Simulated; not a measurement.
## What CuCl (model cell, started as CsCl type) distorts into

Which phase does CuCl (model cell, started as CsCl type) fall into along its unstable mode, and how much energy does it gain?

Method: DFT PBEsol, scalar-relativistic, plane waves, PAW; PAW set soft_1.

The structure was built from a prototype and need not be the compound's stable phase.

### 1. Starting point

The structure is cubic, space group Pm-3m (No. 221). Conventional cell: a = 3.115 Å, b = 3.115 Å, c = 3.115 Å, α = 90.00°, β = 90.00°, γ = 90.00°. Cu has 8 Cl at 2.70 Å nearest. Nearest to Cl lie 8 Cu at 2.70 Å. Farther neighbours and most contacts between anions are not listed.

Structure file:

```cif
data_structure
_symmetry_space_group_name_H-M 'P 1'
_symmetry_Int_Tables_number 1
_cell_length_a 3.1145
_cell_length_b 3.1145
_cell_length_c 3.1145
_cell_angle_alpha 90.000
_cell_angle_beta 90.000
_cell_angle_gamma 90.000
_cell_volume 30.21
loop_
_atom_site_label
_atom_site_type_symbol
_atom_site_fract_x
_atom_site_fract_y
_atom_site_fract_z
_atom_site_occupancy
Cu1 Cu 0.00000 0.00000 0.00000 1
Cl2 Cl 0.50000 0.50000 0.50000 1
```

### 2. The dispersion

The cell comes from relaxations at this level that are not shown. Stability and thermal properties need the whole zone. Linear response on a 4×4×4 q mesh gives force constants as far as a supercell of that size would.

input.yaml

```yaml
crystal:
  lattice:
    - [3.1145249503, 0.0, 0.0]
    - [0.0, 3.1145249503, 0.0]
    - [0.0, 0.0, 3.1145249503]
  atoms:
    - { symbol: Cu, position: [0.0, 0.0, 0.0] }
    - { symbol: Cl, position: [0.5, 0.5, 0.5] }
kpoints:
  mp_grid: { grid: [16, 16, 16] }
hamiltonian:
  xc: pbesol
  pseudopotentials: { kind: paw, paw: { folder: soft_1 }, xc_functional: pbe }
scf:
  occupations: { method: methfessel_paxton, width: 0.2 }
output:
  eigenvalues: true
phonons:
  method: dfpt
  qmesh: [4, 4, 4]
  temperatures: { t_max: 1000, t_step: 50 }
  qpath:
    path:
      - [[0.0, 0.0, 0.0], [0.0, 0.5, 0.0], [0.5, 0.5, 0.0], [0.0, 0.0, 0.0], [0.5, 0.5, 0.5], [0.0, 0.5, 0.0]]
      - [[0.5, 0.5, 0.5], [0.5, 0.5, 0.0]]
    npoints: 10
```

On the command line:

```console
$ dft run input.yaml --threads 4 --pin off --max-ram 10240MiB --backend cpu --events-out ev --progress --plain --runs-dir out
```

Numbers of over 12 decimals in the logs are rounded to 6 here.

The log of the run:

```text
Engine: dft, aarch64-unknown-linux-gnu
Pseudopotentials: kind: paw
Pseudopotential: Cu, paw, valence charge 19, recommended cutoff 420 eV (normal), soft_1/Cu.paw
Pseudopotential: Cl, paw, valence charge 7, recommended cutoff 420 eV (normal), soft_1/Cl.paw
Functional definition: PBEsol
  exchange = pbesol_x
  correlation = pbesol_c
Crystal: 2 atoms, lattice volume = 30.212 Å³
Basis set: ecut = 420 eV, 619 PW (Γ), exchange–correlation on 48×48×48 points (8 copies of the dense FFT grid, shifted against one another)
Bands: 17, of which v1, the nominal top of the filled ones, is band 13 counted from 1 (12 counted from 0)
Symmetry: 48 space group operations
k-points: 165 of 4096
Non-local potential: Cu, projectors of the file, l = 0: 3, l = 1: 2, l = 2: 3, l = 3: 1
Non-local potential: Cl, projectors of the file, l = 0: 2, l = 1: 2, l = 2: 1
PAW form: soft (Blöchl's): semilocal exchange-correlation on the pseudo side does not see the compensation charge
PAW frozen core: Cu, regenerated for the run's functional, and the local potential with it (the file was generated under x = pbe(κ = 0.804, μ = 0.219515), c = pbe(β = 0.066725))
PAW frozen core: Cl, regenerated for the run's functional, and the local potential with it (the file was generated under x = pbe(κ = 0.804, μ = 0.219515), c = pbe(β = 0.066725))
PAW one-centre angular grid: Cu, 590 points (default); XC on 64 Gauss nodes
PAW one-centre angular grid: Cl, 110 points (default); XC on 64 Gauss nodes
Initial density: superposition of atomic densities (chi_scale 0.1, normalization cell, long waves kept (reshape's long-wave potential 0.00 eV rms))
Initial wavefunctions: pseudopotential atomic-orbital guess
Functional: x = pbesol(κ = 0.804, μ = 0.123457), c = pbesol(β = 0.046)
SCF iter   1: F=—  HF=-7650.209944 eV  |F-HF|=—  |Δ(HF+E_count)|=         —  Δρ=1.08e-1  dr2=2.93e0  ethr=3.10e-3  ⟨swp⟩=5.3  Hψ=13221  notcnv=0
preconditioner: auto → none  [insulator: Δε(μ)=0.307 eV  Ē_g=11.585 eV  σ=0.200 eV  W_gap=0.60  n_scr=6 (ndim 8)  ℏωp=28.7 eV  f_vac=0.000  D(μ)=0.20/eV (n_scr^D=0)  ε∞_Penn≈7.1]
SCF iter   2: F=—  HF=-7650.553767 eV  |F-HF|=—  |Δ(HF+E_count)|=   3.44e-1  S|Δr|=    0.00e0  Δρ=1.93e-1  dr2=6.76e0  ethr=3.10e-3  ⟨swp⟩=3.2  Hψ=7658  notcnv=0  recentre
SCF iter   3: F=—  HF=-7649.503737 eV  |F-HF|=—  |Δ(HF+E_count)|=    1.05e0  S|Δr|=    0.00e0  Δρ=2.90e-2  dr2=2.27e-1  ethr=3.10e-3  ⟨swp⟩=2.3  Hψ=6924  notcnv=0
SCF iter   4: F=—  HF=-7649.468164 eV  |F-HF|=—  |Δ(HF+E_count)|=   3.56e-2  S|Δr|=    0.00e0  Δρ=1.33e-2  dr2=2.02e-2  ethr=8.72e-4  ⟨swp⟩=2.0  Hψ=5345  notcnv=0
SCF iter   5: F=—  HF=-7649.477647 eV  |F-HF|=—  |Δ(HF+E_count)|=   9.48e-3  S|Δr|=    0.00e0  Δρ=2.00e-3  dr2=1.97e-4  ethr=7.77e-5  ⟨swp⟩=2.0  Hψ=4610  notcnv=0
SCF iter   6: F=—  HF=-7649.478556 eV  |F-HF|=—  |Δ(HF+E_count)|=   9.09e-4  S|Δr|=    0.00e0  Δρ=3.02e-4  dr2=4.96e-6  ethr=7.58e-7  ⟨swp⟩=2.0  Hψ=4951  notcnv=0
SCF iter   7: F=—  HF=-7649.478579 eV  |F-HF|=—  |Δ(HF+E_count)|=   2.30e-5  S|Δr|=    0.00e0  Δρ=9.56e-5  dr2=2.23e-6  ethr=1.91e-8  ⟨swp⟩=2.0  Hψ=4951  notcnv=0
SCF iter   8: F=—  HF=-7649.478578 eV  |F-HF|=—  |Δ(HF+E_count)|=   5.11e-7  S|Δr|=    0.00e0  Δρ=5.49e-5  dr2=6.16e-7  ethr=8.58e-9  ⟨swp⟩=2.2  Hψ=3311  notcnv=0
SCF iter   9: F=—  HF=-7649.478578 eV  |F-HF|=—  |Δ(HF+E_count)|=   1.18e-7  S|Δr|=    0.00e0  Δρ=5.40e-6  dr2=5.31e-9  ethr=2.37e-9  ⟨swp⟩=2.0  Hψ=3563  notcnv=0
SCF iter  10: F=—  HF=-7649.478578 eV  |F-HF|=—  |Δ(HF+E_count)|=  5.57e-10  S|Δr|=    0.00e0  Δρ=4.36e-7  dr2=3.57e-11  ethr=2.04e-11  ⟨swp⟩=2.3  Hψ=3910  notcnv=0
SCF iter  11: F=-7649.478578 eV  HF=-7649.478578 eV  |F-HF|=2.73e-12  |Δ(HF+E_count)|=  4.55e-12  S|Δr|=    0.00e0  Δρ=3.27e-8  dr2=3.60e-13  ethr=1.00e-12  ⟨swp⟩=5.8  Hψ=11827  notcnv=0
SCF 1 converged in 11 iterations: F = -7649.478578 eV  dr2 = 3.60e-13
  greatest PAW one-centre occupation: 1.000 electrons in one spin orbital (limit 2), on the Cu atom at site 0 (counted from 0), in its partial waves of l = 0
Initial density: read from a saved state, or passed on in memory by an earlier SCF of this step, an earlier step, the calling program or the single point that the run made first
iter 1 solved again at ethr=6.77e-7 eV; its pass at ethr=3.10e-3 eV (dr2=1.76e-4 eV) is discarded
SCF iter   1: F=—  HF=-7649.478579 eV  |F-HF|=—  |Δ(HF+E_count)|=         —  Δρ=2.09e-6  dr2=8.21e-10  ethr=6.77e-7  ⟨swp⟩=3.6  Hψ=21237  notcnv=0
eigensolver tolerance schedule: the retry pair's looser diagonalisation over-reported the residual by 214442.05 of it (diagonalisation noise at an unbounded share of the residual, at the tolerance the schedule requests for it); recorded, not acted on — ethr = c·dr2/N_el stays at c = 1.0e-1
preconditioner: auto → none  [insulator: Δε(μ)=0.270 eV  Ē_g=10.659 eV  σ=0.200 eV  W_gap=0.66  n_scr=6 (ndim 8)  ℏωp=28.7 eV  f_vac=0.000  D(μ)=0.62/eV (n_scr^D=0)  ε∞_Penn≈8.2]
SCF iter   2: F=—  HF=-7649.478578 eV  |F-HF|=—  |Δ(HF+E_count)|=   5.99e-7  S|Δr|=    0.00e0  Δρ=2.06e-6  dr2=7.40e-10  ethr=3.16e-12  ⟨swp⟩=3.3  Hψ=6645  notcnv=0
SCF iter   3: F=—  HF=-7649.478578 eV  |F-HF|=—  |Δ(HF+E_count)|=  1.22e-10  S|Δr|=    0.00e0  Δρ=9.43e-7  dr2=1.66e-10  ethr=2.85e-12  ⟨swp⟩=1.8  Hψ=3342  notcnv=0
SCF iter   4: F=—  HF=-7649.478578 eV  |F-HF|=—  |Δ(HF+E_count)|=  2.18e-11  S|Δr|=    0.00e0  Δρ=5.38e-7  dr2=5.59e-11  ethr=1.00e-12  ⟨swp⟩=1.0  Hψ=2805  notcnv=0
SCF iter   5: F=—  HF=-7649.478578 eV  |F-HF|=—  |Δ(HF+E_count)|=  1.82e-12  S|Δr|=    0.00e0  Δρ=4.02e-7  dr2=3.13e-11  ethr=1.00e-12  ⟨swp⟩=1.0  Hψ=2805  notcnv=0
SCF iter   6: F=-7649.478578 eV  HF=-7649.478578 eV  |F-HF|=5.46e-12  |Δ(HF+E_count)|=  7.28e-12  S|Δr|=    0.00e0  Δρ=1.31e-7  dr2=3.48e-12  ethr=1.00e-12  ⟨swp⟩=1.1  Hψ=6289  notcnv=0
SCF 2 converged in 6 iterations: F = -7649.478578 eV  dr2 = 3.48e-12
phonons: the bands overlap, so this run is a metal and interpolates without the dipole-dipole term. If the crystal is really an insulator or semiconductor, its LO-TO splitting is missing
NSCF: frozen V_eff on 165 k-points
WARN: eigensolver did not converge (k=134): 1 band(s) unlocked after 20 sweeps at ethr=1.14e-12 eV (storage-precision floor; scheduled 1.00e-12 eV) (lowest unlocked band 16, counted from 0; max residual 1.90e-6 eV among the unlocked bands, 1.90e-6 eV over every band; other slots of this pass that fall short are told together in one closing line; warning suppressed until the next SCF loop or pass starts)
NSCF: frozen V_eff on 405 k-points
DFPT response loops at q = (0, 0, 0) (fractional): preconditioner auto → Kerker (q_TF=auto, 2.661 Å⁻¹) (partly filled bands, converged f_vac=0.000); β = 1.00, the filter's whole step (`scf.mixing.beta` (0.50) is not read by the response loops under this deck's `scf.mixing.preconditioner`; to damp them name `kerker` or `kerker_dos`, under which they read `scf.mixing.beta`, and type it under 1.00, their step now; both keys bind the ground state too); Broyden in place of MSR1
NSCF: frozen V_eff on 2592 k-points
DFPT response loops at q = (0, 0, 0.25) (fractional): mixed as the last ones told, above
NSCF: frozen V_eff on 1458 k-points
DFPT response loops at q = (0, 0, -0.5) (fractional): mixed as the last ones told, above
NSCF: frozen V_eff on 4608 k-points
DFPT response loops at q = (0, 0.25, 0.25) (fractional): mixed as the last ones told, above
NSCF: frozen V_eff on 2592 k-points
DFPT response loops at q = (0, 0.25, -0.5) (fractional): mixed as the last ones told, above
NSCF: frozen V_eff on 1458 k-points
DFPT response loops at q = (0, -0.5, -0.5) (fractional): mixed as the last ones told, above
NSCF: frozen V_eff on 4352 k-points
DFPT response loops at q = (0.25, 0.25, 0.25) (fractional): mixed as the last ones told, above
NSCF: frozen V_eff on 4608 k-points
DFPT response loops at q = (0.25, 0.25, -0.5) (fractional): mixed as the last ones told, above
NSCF: frozen V_eff on 2592 k-points
DFPT response loops at q = (0.25, -0.5, -0.5) (fractional): mixed as the last ones told, above
NSCF: frozen V_eff on 810 k-points
DFPT response loops at q = (-0.5, -0.5, -0.5) (fractional): mixed as the last ones told, above
SCF converged after 11 iterations
Stability not checked: this state was not tested for a lower state beside it, because cold or Methfessel-Paxton smearing, or corrected tetrahedra, fill the levels in a way that the test cannot read (fill_not_monotonic; see scf.lower_state_search)
Free energy (F): -7649.478578 eV
Harris-Foulkes:  -7649.478578 eV  (|F-HF|=2.73e-12)
Internal energy: -7649.486757 eV  (E = F + TS)
E sigma→0 (E₀):  -7649.480623 eV
Entropy (-TS):   0.008179 eV (4.090 meV/atom)
Fermi energy:    10.454871 eV
--- Per-component energies (eV) ---
  E_band       = -429.267690
  E_kinetic    = 411.491956
  E_local      = -5615.993489  (includes V_loc(G=0)·N_el)
  E_nonlocal   = 942.265356
  E_hartree    = 2398.672610
  E_xc         = -172.274885
  E_vxc        = -201.428047  (∫ρ·V_xc dr)
  E_paw        = -2431.642750  (= ΣΔE_a)
  E_vpaw       = -762.949920  (= ΣTr[D̂ρ^β])
  E_aug_tail   = 0.001192  (compensation charges beyond the density's cutoff)
  E_ewald      = -3182.291383
  E_core_change = 0.284635  (= ΣΔE_core)
  E_smearing   = 0.008179  (= −TS)
  E_closure    = 0.000000  (closes the sum)
  Σ components = -7649.478578   (vs F -7649.478578, Δ=0.00e0)
--- Band table (eV; the first three rows and the last of 165) ---
  k-point 0: bands = [... 9 lower, 8.3932, 9.3585, 9.3585, 9.3585, 10.4143, 18.0497, 18.0497, 24.4468]
  k-point 1: bands = [... 9 lower, 8.5301, 9.3606, 9.3983, 9.3983, 10.6961, 18.0673, 18.1635, 23.9283]
  k-point 2: bands = [... 9 lower, 8.7015, 9.3668, 9.5106, 9.5106, 11.2947, 18.1184, 18.4422, 22.9981]
  k-point 164: bands = [... 9 lower, 9.6339, 10.3570, 10.3570, 10.3570, 13.2195, 13.2195, 13.2195, 16.2056]
--- Phonons (Γ-DFPT): 2 representative perturbations + reference (Σ response iterations 6) ---
  ASR residual: 2.308e-5 → 0.000e0 eV/Å²; symmetrization residual: 1.816e-7 eV/Å²
  ASR residual per site (eV/Å²): 2.31e-5 2.27e-5
  Γ frequencies (cm⁻¹): -82.45 -82.45 -82.45 0.00 0.00 0.00
--- Phonons (arbitrary-q DFPT): 10 irreducible q on the 4×4×4 mesh ---
  q = [0.0000, 0.0000, 0.0000] (star 1, of the zone-centre solve; hermiticity 6.38e-7, symmetrization 3.03e-12): -82.45 -82.45 -82.45 -0.00 0.00 0.00
  q = [0.0000, 0.0000, 0.2500] (star 6, 4 solved perturbations in 4032 linear systems a pass and spin channel, the states on 1296 of 4096 k-point pairs; hermiticity 1.27e-6, symmetrization 1.03e-12): -124.48 -124.48 -42.81 -42.81 67.37 201.95
  q = [0.0000, 0.0000, -0.5000] (star 3, 4 solved perturbations in 2268 linear systems a pass and spin channel, the states on 729 of 4096 k-point pairs; hermiticity 5.80e-14, symmetrization 7.47e-13): -167.76 -167.76 -43.79 -43.79 74.79 269.56
  q = [0.0000, 0.2500, 0.2500] (star 12, 4 solved perturbations in 7056 linear systems a pass and spin channel, the states on 2304 of 4096 k-point pairs; hermiticity 2.13e-6, symmetrization 1.62e-13): -156.68 -55.25 -52.02 44.96 172.29 187.67
  q = [0.0000, 0.2500, -0.5000] (star 12, 6 solved perturbations on 1296 of 4096 k-point pairs; hermiticity 6.55e-7, symmetrization 9.24e-14): -188.49 -59.57 -51.47 13.70 148.20 257.17
  q = [0.0000, -0.5000, -0.5000] (star 3, 4 solved perturbations in 2268 linear systems a pass and spin channel, the states on 729 of 4096 k-point pairs; hermiticity 9.32e-7, symmetrization 7.21e-14): -209.31 -69.91 -59.65 -59.65 240.65 240.65
  q = [0.2500, 0.2500, 0.2500] (star 8, 2 solved perturbations on 2176 of 4096 k-point pairs; hermiticity 1.15e-6, symmetrization 1.07e-12): -51.20 -51.20 -24.99 140.66 140.66 172.10
  q = [0.2500, 0.2500, -0.5000] (star 12, 4 solved perturbations in 7056 linear systems a pass and spin channel, the states on 2304 of 4096 k-point pairs; hermiticity 7.58e-7, symmetrization 4.53e-13): -62.84 -46.31 -42.00 88.27 125.22 242.51
  q = [0.2500, -0.5000, -0.5000] (star 6, 4 solved perturbations in 4032 linear systems a pass and spin channel, the states on 1296 of 4096 k-point pairs; hermiticity 1.34e-6, symmetrization 3.24e-13): -60.13 -56.91 -56.91 -10.43 220.37 220.37
  q = [-0.5000, -0.5000, -0.5000] (star 1, 2 solved perturbations on 405 of 4096 k-point pairs; hermiticity 3.32e-13, symmetrization 1.75e-12): -52.59 -52.59 -52.59 190.38 190.38 190.38
  sum rule: each row above includes the acoustic sum rule's correction from the zone centre's row sums; it moved no ω² by more than (0.42 cm⁻¹)²
  mesh force constants: q→R imaginary residual 6.42e-19; ASR residual 2.308e-5 → 0.000e0 eV/Å²; symmetrization residual 1.776e-15 eV/Å²
  interpolated dispersion: 62 rows × 6 modes
  density of states and harmonic sums: on the 20×20×20 q-mesh, interpolated from the force constants of a 4×4×4 supercell (no non-analytic term)
  largest difference from the sums on the solved wave vectors: F 2.14e-2 eV, S 3.36e-5 and C_V 1.21e-5 eV/K
  zero-point energy: 0.024384 eV/cell   skipped modes (ω ≤ 0): 1000, of them read as no rigid motion or as one in doubt: 997 (3.469e0 modes/cell left out, lowest -209.31 cm⁻¹)   left out of the sums: 5.78e-1 of the cell's modes: C_V's classical limit lies that fraction below 3 k_B per atom; for a crystal, a wire or a layer, F and S can be off by more, and a phonons.interpolated_qmesh denser along its periods is the remedy for the sampling
```

Wall time 7.9 min (4 threads of Arm Neoverse V1, shared host); peak memory 2.8 GiB; 31 min of CPU time.

This step gave:

| Quantity | Value |
| --- | --- |
| volume per atom | 15.11 Å³ |
| gap on the k-mesh | 0 eV |
| sum-rule residual before enforcement | 2.31e-5 eV/Å² |
| lowest frequency on the path | -209.3 cm⁻¹ |
| point group | m-3m |
| highest frequency on the path or at a solved wavevector | 269.6 cm⁻¹ |
| highest optical mode at the zone centre (no LO-TO term) | -82.45 cm⁻¹ |
| lowest optical zone-centre mode | -82.45 cm⁻¹ |
| lowest mode on the q mesh (acoustic modes at Γ apart) | -209.3 cm⁻¹ |

Frequencies (cm⁻¹) solved at each irreducible wavevector; negative means imaginary. Frequencies by wavevector, by row:

```csv
q in reciprocal lattice units,star,mode 1,mode 2,mode 3,mode 4,mode 5,mode 6
0 0 0,1,-82.5,-82.5,-82.5,0,0,0
0 0 0.25,6,-124.5,-124.5,-42.8,-42.8,67.4,201.9
0 0 -0.5,3,-167.8,-167.8,-43.8,-43.8,74.8,269.6
0 0.25 0.25,12,-156.7,-55.2,-52,45,172.3,187.7
0 0.25 -0.5,12,-188.5,-59.6,-51.5,13.7,148.2,257.2
0 -0.5 -0.5,3,-209.3,-69.9,-59.6,-59.6,240.7,240.7
0.25 0.25 0.25,8,-51.2,-51.2,-25,140.7,140.7,172.1
0.25 0.25 -0.5,12,-62.8,-46.3,-42,88.3,125.2,242.5
0.25 -0.5 -0.5,6,-60.1,-56.9,-56.9,-10.4,220.4,220.4
-0.5 -0.5 -0.5,1,-52.6,-52.6,-52.6,190.4,190.4,190.4
```

Interpolated from a 4×4×4 q mesh. The phonon branches at the labelled points (cm⁻¹):

```csv
point,branch 1,branch 2,branch 3,branch 4,branch 5,branch 6
Γ,-82,-82,-82,0,0,0
halfway,-124,-124,-43,-43,67,202
X,-168,-168,-44,-44,75,270
halfway,-188,-60,-52,14,148,257
M,-209,-70,-60,-60,241,241
halfway,-157,-55,-52,45,172,188
Γ,-82,-82,-82,0,0,0
halfway,-51,-51,-25,141,141,172
R,-53,-53,-53,190,190,190
halfway,-63,-46,-42,88,125,242
X,-168,-168,-44,-44,75,270
jump to R,-53,-53,-53,190,190,190
halfway,-60,-57,-57,-10,220,220
M,-209,-70,-60,-60,241,241
```

The phonon branches as a text plot (rows in cm⁻¹):

```
    260 |      ******                                *****
    240 |     *      *****                         **         ***
    220 |    *       **   *                       *         **
    200 |   *              **              *******        **
    180 |           *        *          ******  ***       *
    160 |                     *          **       **
    140 |                     *        **          *       *
    120 |  *                   *     ***            *
    100 |          *           *                            *
     80 | *  *****                   **             **  **
     60 |   *     *             *   *                  *
     40 |* *       *       *****    ***               *
     20 |                        * **  *
      0 |                         *
    -20 |**               *     **      *                    *
    -40 | ************   *    ***    **  **        *******
    -60 |*        ************  ** **  *****************  *******
    -80 |**       *    *         ***                  *
   -100 |  *                    *                     *
   -120 |   *                  *
   -139 |    *                *                        *
   -159 |     ****           *                          **    *
   -179 |         **       **                                  *
   -199 |           *******                                     *
         Γ      X      M          Γ            R        X|R     M
```

Symmetry leaves 10 wavevectors to solve. The lowest mode among them, the acoustic zeros apart, lies at q = (0, -0.5, -0.5) and is imaginary, 209.3i cm⁻¹, so the energy falls along it.

### 3. The mode frozen in, largest atomic shift 0 Å

The mode followed lies at q = (0, -0.5, -0.5) with frequency 209.3i cm⁻¹, the softest among the wavevectors solved. At small amplitude the distorted cell has space group no. 129 by a symmetry search on the positions. The undistorted cell that holds it gives the zero of energy on the same k mesh.

System of this step: CuCl (model cell, started as CsCl type). Symmetry: Pm-3m, No. 221, cubic system. Conventional cell: a = 3.115 Å, b = 3.115 Å, c = 3.115 Å, α = 90.00°, β = 90.00°, γ = 90.00°. Nearest to Cu lie 8 Cl at 2.70 Å. Cl has 8 Cu at 2.70 Å nearest. Farther neighbours and most contacts between anions are not listed.

input.yaml, the sections that differ from step 2:

```yaml
crystal:
  lattice:
    - [-3.1145249503, 0.0, 0.0]
    - [0.0, -3.1145249503, -3.1145249503]
    - [0.0, -3.1145249503, 3.1145249503]
  atoms:
    - { symbol: Cu, position: [1.0, 0.0, 0.0] }
    - { symbol: Cu, position: [1.0, 0.5, 0.5] }
    - { symbol: Cl, position: [0.5, 0.0, 0.5] }
    - { symbol: Cl, position: [0.5, 0.5, 0.0] }
kpoints:
  mp_grid: { grid: [14, 10, 10] }
output:
  forces: true
  stress: true
  eigenvalues: true
# hamiltonian, scf: as in step 2
# phonons: removed
```

The log of the run:

```text
[...]
Crystal: 4 atoms, lattice volume = 60.423 Å³
Basis set: ecut = 420 eV, 1195 PW (Γ), exchange–correlation on 48×60×60 points (8 copies of the dense FFT grid, shifted against one another)
Bands: 32, of which v1, the nominal top of the filled ones, is band 26 counted from 1 (25 counted from 0)
Symmetry: 32 space group operations
[...]
k-points: 168 of 1400
[...]
k-point 0: bands = [... 22 lower, 9.3584, 9.3584, 9.3584, 9.6184, 10.4143, 11.6240, 18.0496, 18.0496, ... 1 higher]
  k-point 1: bands = [... 22 lower, 9.3514, 9.3891, 9.4176, 9.6076, 10.7834, 11.7604, 18.1035, 18.1666, ... 1 higher]
  k-point 2: bands = [... 22 lower, 9.4079, 9.5703, 9.5752, 9.6080, 11.6092, 12.1894, 18.0747, 18.2483, ... 1 higher]
  k-point 167: bands = [... 22 lower, 9.1545, 9.1545, 9.6184, 9.6184, 11.6240, 11.6240, 19.5319, 19.5319, ... 1 higher]
[key lines of the parts left out:]
SCF converged after 10 iterations
Free energy (F): -15298.957209 eV
Fermi energy:    10.454763 eV
P = ⅓ Tr σ = 0.0020 GPa (0.020 kbar)
```

Elapsed: 5.1 s, on 4 threads; peak memory 0.52 GiB.

This step gave:

| Item | Value |
| --- | --- |
| pressure | 0.002024 GPa |
| energy from the undistorted cell | 0 meV/atom |

The run ends at a pressure of 0.00 GPa.

(Continued in part 2 of 3.)

[Logs are printed without paths, hosts, clocks, repeated set-up lines and the standing remarks that a program may print on its own settings, such as how far it seeks lower states.]

[Hosts, paths, dates, database ids (printed as entryN), source tags and the programs' standing remarks are cut or masked in the printed files.]
